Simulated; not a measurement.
# The MoGe2N4 monolayer under a gate

How does the MoGe2N4 monolayer take up charge from its gate?

Program: an electronic-structure code. Level of theory: plane-wave DFT, PBE-D3(BJ), built-in PAW. Results are calculated unless marked as measured.

## Step 1: The starting structure

The cell holds 7 atoms: 4 N, 2 Ge and 1 Mo. Cell: a = 3.020 Å, b = 3.020 Å, c = 45.209 Å, α = 90.0°, β = 90.0°, γ = 120.0°. Vacuum lies along c.

Structure file:

```xyz
7
Lattice="3.0200 0.0000 0.0000 -1.5100 2.6154 0.0000 0.0000 0.0000 45.2091" Properties=species:S:1:pos:R:3
N     0.0000    0.0000   19.0500
Ge    0.0000    1.7436   19.6378
N     0.0000    1.7436   21.4778
Mo    0.0000    0.0000   22.6045
N     0.0000    1.7436   23.7313
Ge    0.0000    1.7436   25.5713
N     0.0000    0.0000   26.1591
```

## Step 2: Relaxation

The starting cell is a guess, so the in-plane lattice and the atoms are relaxed first, with the slab cut off from its images along the normal.

Input file input.yaml:

```yaml
crystal:
  lattice:
    - [3.02, 0.0, 0.0]
    - [-1.51, 2.6153967194, 0.0]
    - [0.0, 0.0, 45.209096681]
  atoms:
    - { symbol: "N", position: [0.0, 0.0, 0.4213753735] }
    - { symbol: Ge, position: [0.3333333333, 0.6666666667, 0.4343763881] }
    - { symbol: "N", position: [0.3333333333, 0.6666666667, 0.4750761617] }
    - { symbol: Mo, position: [0.0, 0.0, 0.5] }
    - { symbol: "N", position: [0.3333333333, 0.6666666667, 0.5249238383] }
    - { symbol: Ge, position: [0.3333333333, 0.6666666667, 0.5656236119] }
    - { symbol: "N", position: [0.0, 0.0, 0.5786246265] }
  periodic: [true, true, false]
kpoints:
  mp_grid: { grid: [12, 12, 1] }
hamiltonian:
  xc: pbe
  dispersion: d3bj
scf:
  occupations: { method: fermi_dirac, width: 0.05 }
  convergence: { dr2_threshold: 1.0e-09 }
relax:
  f_tol: 0.004
  max_steps: 90
  cell: {}
output:
  write_potential: true
  write_density: true
  volumetric_format: npy
```

Run with:

```
> dft run input.yaml --threads 4 --pin off --max-ram 16384MiB --backend cpu --events-out ev --progress --plain --runs-dir out
```

Numbers of over 12 decimals in the logs are rounded to 6 here.

The program printed:

```text
Warning: relax.cell: scf.convergence.dr2_threshold = 1e-9 eV is looser than the 2.39135404493e-10 eV advised for a relaxation that steers and ends on the stress (1e-10 eV for each atom of the cell: 7, times the square of relax.cell.stress_2d_tol = 0.05 N/m over 17.1 Å (the atoms' height at the walk's start and 5 Å past either face), 2.922e-2 GPa, over a crystal's default 0.05). What an SCF threshold leaves in a stress goes as its square root, and in the free energy as the threshold itself, and one threshold admits the most on a small cell: [figures from the program's tests cut] Set scf.convergence.dr2_threshold to 2.39135404493e-10 eV or tighter. [rest of the remark cut]
Engine: dft, aarch64-unknown-linux-gnu
Pseudopotentials: kind: paw
Pseudopotential: N, paw, valence charge 5, recommended cutoff 420 eV (normal), N.paw
Pseudopotential: Ge, paw, valence charge 14, recommended cutoff 420 eV (normal), Ge.paw
Pseudopotential: Mo, paw, valence charge 14, recommended cutoff 420 eV (normal), Mo.paw
Functional definition: PBE
  parameter kappa = 0.804
  parameter beta = 0.066725
  exchange = pbe_x(kappa = kappa, mu = beta*pi^2/3)
  correlation = pbe_c(beta = beta)
Crystal: 7 atoms, lattice volume = 357.084 Å³
Basis set: ecut = 420 eV, 6859 PW (Γ), exchange–correlation on 48×48×640 points (8 copies of the dense FFT grid, shifted against one another)
Bands: 38, of which v1, the nominal top of the filled ones, is band 31 counted from 1 (30 counted from 0)
Symmetry: 12 space group operations
Space group: P-6m2 (ITA 187), of the structure as read, at distance tolerance 7.1e-5 Å
k-points: 19 of 144 (time reversal used)
Non-local potential: N, projectors of the file, l = 0: 2, l = 1: 2, l = 2: 1
Non-local potential: Ge, projectors of the file, l = 0: 2, l = 1: 2, l = 2: 3, l = 3: 1
Non-local potential: Mo, projectors of the file, l = 0: 3, l = 1: 2, l = 2: 2, l = 3: 1
PAW form: soft (Blöchl's): semilocal exchange-correlation on the pseudo side does not see the compensation charge
PAW one-centre angular grid: N, 110 points (default); XC on 64 Gauss nodes
PAW one-centre angular grid: Ge, 590 points (default); XC on 64 Gauss nodes
PAW one-centre angular grid: Mo, 590 points (default); XC on 64 Gauss nodes
Initial density: superposition of atomic densities (neutral atoms: chi_scale 0, normalization atom), corrected by the library's trained network
Initial wavefunctions: pseudopotential atomic-orbital guess
Functional: x = pbe(κ = 0.804, μ = 0.219515), c = pbe(β = 0.066725)
SCF iter   1: F=—  HF=-15084.774214 eV  |F-HF|=—  |Δ(HF+E_count)|=         —  Δρ=3.19e-3  dr2=3.76e-2  ethr=1.77e-3  ⟨swp⟩=13.0  Hψ=4846  notcnv=0  defer=3
preconditioner: auto → Resta (q_TF=auto, 2.038 Å⁻¹)  ε∞=1.6  [insulator: Δε(μ)=0.577 eV  Ē_g=17.966 eV  σ=0.050 eV  W_gap=0.99  n_scr=28 (ndim 8)  ℏωp=14.4 eV  f_vac=0.772  D(μ)=0.01/eV (n_scr^D=0)  ε∞_Penn≈1.6  vacuum switching on, ρ_ref=2.3e-2 e/Å³]
SCF iter   2: F=—  HF=-15084.779215 eV  |F-HF|=—  |Δ(HF+E_count)|=   5.00e-3  Δρ=2.33e-3  dr2=2.99e-2  ethr=6.07e-5  ⟨swp⟩=3.9  Hψ=2167  notcnv=0  defer=31
SCF iter   3: F=—  HF=-15084.775259 eV  |F-HF|=—  |Δ(HF+E_count)|=   3.96e-3  Δρ=1.17e-3  dr2=1.91e-3  ethr=4.82e-5  ⟨swp⟩=2.9  Hψ=1221  notcnv=0  defer=31
SCF iter   4: F=—  HF=-15084.776713 eV  |F-HF|=—  |Δ(HF+E_count)|=   1.45e-3  Δρ=3.51e-4  dr2=1.77e-4  ethr=3.08e-6  ⟨swp⟩=3.8  Hψ=1746  notcnv=0  defer=31
SCF iter   5: F=—  HF=-15084.776864 eV  |F-HF|=—  |Δ(HF+E_count)|=   1.50e-4  Δρ=1.17e-4  dr2=4.43e-5  ethr=2.86e-7  ⟨swp⟩=3.4  Hψ=1731  notcnv=0  defer=31
SCF iter   6: F=—  HF=-15084.776921 eV  |F-HF|=—  |Δ(HF+E_count)|=   5.77e-5  Δρ=4.05e-5  dr2=4.68e-6  ethr=7.14e-8  ⟨swp⟩=3.1  Hψ=1321  notcnv=0  defer=31
SCF iter   7: F=—  HF=-15084.776991 eV  |F-HF|=—  |Δ(HF+E_count)|=   7.00e-5  Δρ=1.56e-5  dr2=4.00e-7  ethr=7.55e-9  ⟨swp⟩=3.4  Hψ=1465  notcnv=0  defer=31
SCF iter   8: F=—  HF=-15084.776992 eV  |F-HF|=—  |Δ(HF+E_count)|=   4.02e-7  Δρ=4.22e-6  dr2=3.20e-8  ethr=6.44e-10  ⟨swp⟩=3.8  Hψ=1640  notcnv=0  defer=31
SCF iter   9: F=—  HF=-15084.776992 eV  |F-HF|=—  |Δ(HF+E_count)|=   6.02e-8  Δρ=1.10e-6  dr2=1.98e-9  ethr=5.17e-11  ⟨swp⟩=3.6  Hψ=1660  notcnv=0  defer=31
SCF iter  10: F=-15084.776992 eV  HF=-15084.776992 eV  |F-HF|=5.69e-10  |Δ(HF+E_count)|=   1.17e-8  Δρ=2.72e-7  dr2=1.20e-10  ethr=1.61e-12  ⟨swp⟩=13.1  Hψ=6118  notcnv=0
SCF 1 converged in 10 iterations: F = -15084.776992 eV  dr2 = 1.20e-10
  greatest PAW one-centre occupation: 0.999 electrons in one spin orbital (limit 2), on the Ge atom at site 5 (counted from 0), in its partial waves of l = 2
relax step   1: F+E_penalty+E_count = -15084.77699174 eV  Δ(F+E_penalty+E_count) = +0.000e0 eV  max|allowed force component| = 1.458e0 eV/Å  Δτ_max = 0.0000 Å  P = +0.391 N/m  Ω = 357.084 Å³  fix = [c, alpha, beta]  reactions: c +0.000 N/m  (10 SCF iters, accepted)
Crystal: 7 atoms, lattice volume = 348.067 Å³
Basis set: ecut = 420 eV, 6631 PW (Γ), exchange–correlation on 48×48×640 points (8 copies of the dense FFT grid, shifted against one another)
Initial density: handed on by an earlier stage of this run
Initial wavefunctions: those handed on with the density
iter 1 solved again at ethr=7.91e-4 eV; its pass at ethr=3.10e-3 eV (dr2=4.90e-1 eV) is discarded
SCF iter   1: F=—  HF=-15085.136782 eV  |F-HF|=—  |Δ(HF+E_count)|=         —  Δρ=1.57e-2  dr2=4.92e-1  ethr=7.91e-4  ⟨swp⟩=2.3  Hψ=5595  notcnv=0
preconditioner: auto → Resta (q_TF=auto, 2.047 Å⁻¹)  ε∞=1.7  [insulator: Δε(μ)=1.566 eV  Ē_g=17.820 eV  σ=0.050 eV  W_gap=1.00  n_scr=28 (ndim 8)  ℏωp=14.6 eV  f_vac=0.762  D(μ)=0.00/eV (n_scr^D=0)  ε∞_Penn≈1.7  vacuum switching on, ρ_ref=2.3e-2 e/Å³]
SCF iter   2: F=—  HF=-15085.043499 eV  |F-HF|=—  |Δ(HF+E_count)|=   9.33e-2  Δρ=7.60e-3  dr2=1.58e-1  ethr=7.91e-4  ⟨swp⟩=3.9  Hψ=1513  notcnv=0  defer=3
SCF iter   3: F=—  HF=-15085.053402 eV  |F-HF|=—  |Δ(HF+E_count)|=   9.90e-3  Δρ=5.97e-3  dr2=2.16e-1  ethr=2.54e-4  ⟨swp⟩=4.9  Hψ=1622  notcnv=0  defer=34
SCF iter   4: F=—  HF=-15085.023707 eV  |F-HF|=—  |Δ(HF+E_count)|=   2.97e-2  Δρ=1.32e-3  dr2=2.35e-3  ethr=2.54e-4  ⟨swp⟩=3.8  Hψ=1275  notcnv=0  defer=34
SCF iter   5: F=—  HF=-15085.024345 eV  |F-HF|=—  |Δ(HF+E_count)|=   6.38e-4  Δρ=2.91e-4  dr2=1.80e-4  ethr=3.78e-6  ⟨swp⟩=3.3  Hψ=1702  notcnv=0  defer=34
SCF iter   6: F=—  HF=-15085.024361 eV  |F-HF|=—  |Δ(HF+E_count)|=   1.57e-5  Δρ=1.37e-4  dr2=1.05e-4  ethr=2.90e-7  ⟨swp⟩=3.8  Hψ=1761  notcnv=0  defer=34
SCF iter   7: F=—  HF=-15085.024337 eV  |F-HF|=—  |Δ(HF+E_count)|=   2.41e-5  Δρ=5.67e-5  dr2=1.30e-5  ethr=1.69e-7  ⟨swp⟩=3.4  Hψ=1560  notcnv=0  defer=34
[...]
SCF iter   9: F=—  HF=-15085.048080 eV  |F-HF|=—  |Δ(HF+E_count)|=   1.57e-8  Δρ=7.28e-7  dr2=1.51e-9  ethr=5.13e-11  ⟨swp⟩=3.9  Hψ=1736  notcnv=0  defer=2
SCF iter  10: F=-15085.048080 eV  HF=-15085.048080 eV  |F-HF|=2.36e-11  |Δ(HF+E_count)|=  1.80e-10  Δρ=1.69e-7  dr2=9.13e-11  ethr=1.61e-12  ⟨swp⟩=12.4  Hψ=5929  notcnv=0
SCF 3 converged in 10 iterations: F = -15085.048080 eV  dr2 = 9.13e-11
relax step   3: F+E_penalty+E_count = -15085.04808002 eV  Δ(F+E_penalty+E_count) = -2.366e-2 eV  max|allowed force component| = 2.703e-1 eV/Å  Δτ_max = 0.0328 Å  P = +0.845 N/m  Ω = 350.876 Å³  energy of the carried Pulay correction = +4.130e-3 eV  fix = [c, alpha, beta]  reactions: c +0.000 N/m  (10 SCF iters, accepted)
[...]
relax step   4: F+E_penalty+E_count = -15085.05032668 eV  Δ(F+E_penalty+E_count) = -2.247e-3 eV  max|allowed force component| = 1.061e-1 eV/Å  Δτ_max = 0.0193 Å  P = +0.049 N/m  Ω = 351.505 Å³  energy of the carried Pulay correction = +3.709e-3 eV  fix = [c, alpha, beta]  reactions: c +0.000 N/m  (10 SCF iters, accepted)
[...]
relax step   5: F+E_penalty+E_count = -15085.05054306 eV  Δ(F+E_penalty+E_count) = -2.164e-4 eV  max|allowed force component| = 2.335e-2 eV/Å  Δτ_max = 0.0092 Å  P = -0.378 N/m  Ω = 352.106 Å³  energy of the carried Pulay correction = +3.306e-3 eV  fix = [c, alpha, beta]  reactions: c -0.000 N/m  (9 SCF iters, accepted)
[...]
relax step   6: F+E_penalty+E_count = -15085.05092648 eV  Δ(F+E_penalty+E_count) = -3.834e-4 eV  max|allowed force component| = 1.111e-3 eV/Å  Δτ_max = 0.0006 Å  P = -0.010 N/m  Ω = 351.713 Å³  energy of the carried Pulay correction = +3.569e-3 eV  fix = [c, alpha, beta]  reactions: c -0.000 N/m  (8 SCF iters, accepted)
[...]
relax step   7: F+E_penalty+E_count = -15085.04765125 eV  Δ(F+E_penalty+E_count) = +3.275e-3 eV  max|allowed force component| = 1.094e-3 eV/Å  Δτ_max = 0.0000 Å  P = -0.084 N/m  Ω = 351.713 Å³  fix = [c, alpha, beta]  reactions: c -0.000 N/m  stress off target by 8.43e-2 N/m on what of the cell is left free  SCF on the basis re-selected at this cell (its energy is not comparable with the rows above)  (6 SCF iters)
[...]
relax step   8: F+E_penalty+E_count = -15085.04772345 eV  Δ(F+E_penalty+E_count) = -7.220e-5 eV  max|allowed force component| = 1.880e-4 eV/Å  Δτ_max = 0.0002 Å  P = +0.000 N/m  Ω = 351.615 Å³  energy of the carried Pulay correction = +6.642e-5 eV  fix = [c, alpha, beta]  reactions: c +0.000 N/m  (6 SCF iters, accepted)
iter 1 solved again at ethr=7.41e-8 eV; its pass at ethr=3.10e-3 eV (dr2=4.59e-5 eV) is discarded
SCF iter   1: F=—  HF=-15085.047518 eV  |F-HF|=—  |Δ(HF+E_count)|=         —  Δρ=1.59e-6  dr2=2.93e-9  ethr=7.41e-8  ⟨swp⟩=7.3  Hψ=9224  notcnv=0
eigensolver tolerance schedule: the retry pair's looser diagonalisation over-reported the residual by 15656.03 of it (diagonalisation noise at 0.60 of the residual, at the tolerance the schedule requests for it); recorded, not acted on — ethr = c·dr2/N_el stays at c = 1.0e-1
SCF iter   2: F=—  HF=-15085.047610 eV  |F-HF|=—  |Δ(HF+E_count)|=   9.12e-5  Δρ=9.24e-7  dr2=6.57e-9  ethr=4.73e-12  ⟨swp⟩=6.8  Hψ=3255  notcnv=0
SCF iter   3: F=-15085.047610 eV  HF=-15085.047610 eV  |F-HF|=4.80e-10  |Δ(HF+E_count)|=  8.71e-10  Δρ=5.92e-7  dr2=4.70e-10  ethr=1.61e-12  ⟨swp⟩=18.0  Hψ=7196  notcnv=0
SCF 9 converged in 3 iterations: F = -15085.047610 eV  dr2 = 4.70e-10
relax step   9: F+E_penalty+E_count = -15085.04760965 eV  Δ(F+E_penalty+E_count) = +1.138e-4 eV  max|allowed force component| = 1.722e-4 eV/Å  Δτ_max = 0.0000 Å  P = -0.001 N/m  Ω = 351.615 Å³  fix = [c, alpha, beta]  reactions: c -0.000 N/m  stress off target by 1.11e-3 N/m on what of the cell is left free  SCF on the basis re-selected at this cell (its energy is not comparable with the rows above)  (3 SCF iters)
basis re-selected at this cell: Δ(F+E_penalty+E_count) = +1.138e-4 eV, ΔP = -0.001 N/m vs the last step (what re-selecting the basis moved, of the pressure what is left beyond the Pulay correction that the steps carried, after the strain that the cell walked since its last selection, with what the two solves' SCF thresholds leave and, on support functions, any second-order correction that the steps lacked; it is no m [...]
WARN: The output density's exchange-correlation potential varies sharply where the density is thin. Do not read a vacuum level from v_tot or v_xc, or from such a field of the output density. On a cell that repeats whose density bears no net charge and no dipole along the vacuum's axis use v_es (v_loc + v_h of the components); under efield.dipole_correction with no amplitude use v_es + v_field, which holds any externa [...]
SCF converged after 3 iterations
Free energy (F): -15085.047610 eV
Harris-Foulkes:  -15085.047610 eV  (|F-HF|=4.80e-10)
Internal energy: -15085.047609 eV  (E = F + TS)
E sigma→0 (E₀):  -15085.047610 eV
Entropy (-TS):   -0.000000 eV (-0.000 meV/atom)
Fermi energy:    -5.028860 eV
--- Per-component energies (eV) ---
  E_band       = -1439.491847
  E_kinetic    = 1187.305276
  E_local      = -375377.941219  (includes V_loc(G=0)·N_el)
  E_nonlocal   = 1170.743634
  E_hartree    = 186551.203780
  E_xc         = -574.587726
  E_vxc        = -663.729770  (∫ρ·V_xc dr)
  E_paw        = -7757.290705  (= ΣΔE_a)
  E_vpaw       = -858.279111  (= ΣTr[D̂ρ^β])
  E_aug_tail   = 0.001083  (compensation charges beyond the density's cutoff)
  E_ewald      = 179717.228102
  E_disp       = -1.709835  (pairwise vdW)
  E_smearing   = -0.000000  (= −TS)
  E_closure    = -0.000000  (closes the sum)
  Σ components = -15085.047610   (vs F -15085.047610, Δ=0.00e0)
--- Forces (eV/Å), atoms counted from 1 ---
  atom   1  N     -0.00000000    -0.00000000    -0.00003767
  atom   2  Ge     0.00000000     0.00000000     0.00017225
  atom   3  N     -0.00000000    -0.00000000    -0.00010680
  atom   4  Mo     0.00000000    -0.00000000     0.00000000
  atom   5  N     -0.00000000    -0.00000000     0.00010680
  atom   6  Ge     0.00000000     0.00000000    -0.00017225
  atom   7  N     -0.00000000    -0.00000000     0.00003767
  max |Σ_I F_I| component: 6.29e-16 eV/Å
--- 2D stress c σ (N/m, compression-positive) ---
       -0.001112       0.000000       0.000000
        0.000000      -0.001112       0.000000
        0.000000       0.000000       0.000000
  P = ½ c Tr σ = -0.0011 N/m
--- Band table (eV; the first three rows and the last of 19) ---
  k-point 0: bands = [... 27 lower, -8.1502, -8.1502, -7.5067, -5.7251, -3.4140, -3.3110, -2.8214, -2.8214, ... 3 higher]
  k-point 1: bands = [... 27 lower, -8.3992, -8.2735, -7.3661, -5.6739, -3.5205, -3.3115, -2.8087, -2.6348, ... 3 higher]
  k-point 2: bands = [... 27 lower, -8.6269, -8.5887, -7.4085, -5.9883, -3.5511, -3.2618, -2.9154, -2.1725, ... 3 higher]
  k-point 18: bands = [... 27 lower, -9.3205, -7.9143, -7.3696, -6.2574, -4.4422, -2.4002, -2.1035, -1.6448, ... 3 higher]
  the weakly bound empty levels are not read free of the cell's end (no_gap_told)
--- Relaxed structure (7 steps of the walk, 7 accepted, 2 SCFs on fresh bases) ---
  F+E_penalty+E_count = -15085.04760965 eV   max|allowed force component| = 1.722e-4 eV/Å   (the final SCF, on the basis selected at the relaxed cell)
  cell:  # Å, volume = 351.6148 Å³
    - [2.996783, 0.0, 0.0]
    - [-1.498392, 2.595290, 0.0]
    - [0.0, 0.0, 45.209096681]
  atoms:
    - { symbol: N, position: [1.0573552618554987e-17, -5.135725556199064e-17, 0.417551] }
    - { symbol: Ge, position: [0.333333, 0.666667, 0.431663] }
    - { symbol: N, position: [0.333333, 0.666667, 0.473145] }
    - { symbol: Mo, position: [1.0573552618554987e-17, -5.135725556199064e-17, 0.5] }
    - { symbol: N, position: [0.333333, 0.666667, 0.526855] }
    - { symbol: Ge, position: [0.333333, 0.666667, 0.568337] }
    - { symbol: N, position: [1.0573552618554987e-17, -5.135725556199064e-17, 0.582449] }
```

Wall time 59 s (4 threads of Arm Neoverse V2, shared host); peak memory 0.8 GiB.

Relaxation path:

```
step  energy less that of the first step (eV)  largest force component (eV/Å)  volume (Å³)
   1                                   0.0000                          1.4578       357.08
   2                                  -0.2474                          0.7994       348.07
   3                                  -0.2711                          0.2703       350.88
   4                                  -0.2733                          0.1061       351.51
   5                                  -0.2736                          0.0234       352.11
   6                                  -0.2739                          0.0011       351.71
  7*                                  -0.2707                          0.0011       351.71
   8                                  -0.2707                          0.0002       351.61
  9*                                  -0.2706                          0.0002       351.61
```

Relaxation steps marked * repeat the geometry before them on a plane-wave basis chosen anew for their cell, so energy and pressure can jump there.

Forces are held to the 12 operations that the run works with; a distortion that breaks them can't arise in this run.

```
cell as run  before  after  change
      a (Å)   3.020  2.997  -0.8 %
      b (Å)   3.020  2.997  -0.8 %
```

The atoms that moved most (Å, along periodic axes as changes of fractional coordinates times the final cell, across vacuum about the mean position):

```csv
atom,dx,dy,dz,length
N7,0.000,0.000,0.173,0.173
N1,0.000,0.000,-0.173,0.173
Ge6,0.000,0.000,0.123,0.123
Ge2,0.000,0.000,-0.123,0.123
N5,0.000,0.000,0.087,0.087
N3,0.000,0.000,-0.087,0.087
```

The relaxed structure:

```xyz
7
Lattice="2.9968 0.0000 0.0000 -1.4984 2.5953 0.0000 0.0000 0.0000 45.2091" Properties=species:S:1:pos:R:3
N     0.0000    0.0000   18.8771
Ge    0.0000    1.7302   19.5151
N     0.0000    1.7302   21.3904
Mo    0.0000    0.0000   22.6045
N     0.0000    1.7302   23.8187
Ge    0.0000    1.7302   25.6940
N     0.0000    0.0000   26.3320
```

The lattice constant a goes from 3.020 to 2.997 Å.

(Continued in part 2 of 3.)

[Logs are printed without paths, hosts, clocks, repeated set-up lines and the standing remarks that a program may print on its own settings, such as how far it seeks lower states.]

[Hosts, paths, dates, database ids (printed as entryN), source tags and the programs' standing remarks are cut or masked in the printed files.]

[Maps of the electrostatic potential energy from the program leave out the sawtooth potential of an applied field or a dipole correction, so their vacuum need not be flat; planar profiles and work functions include it.]
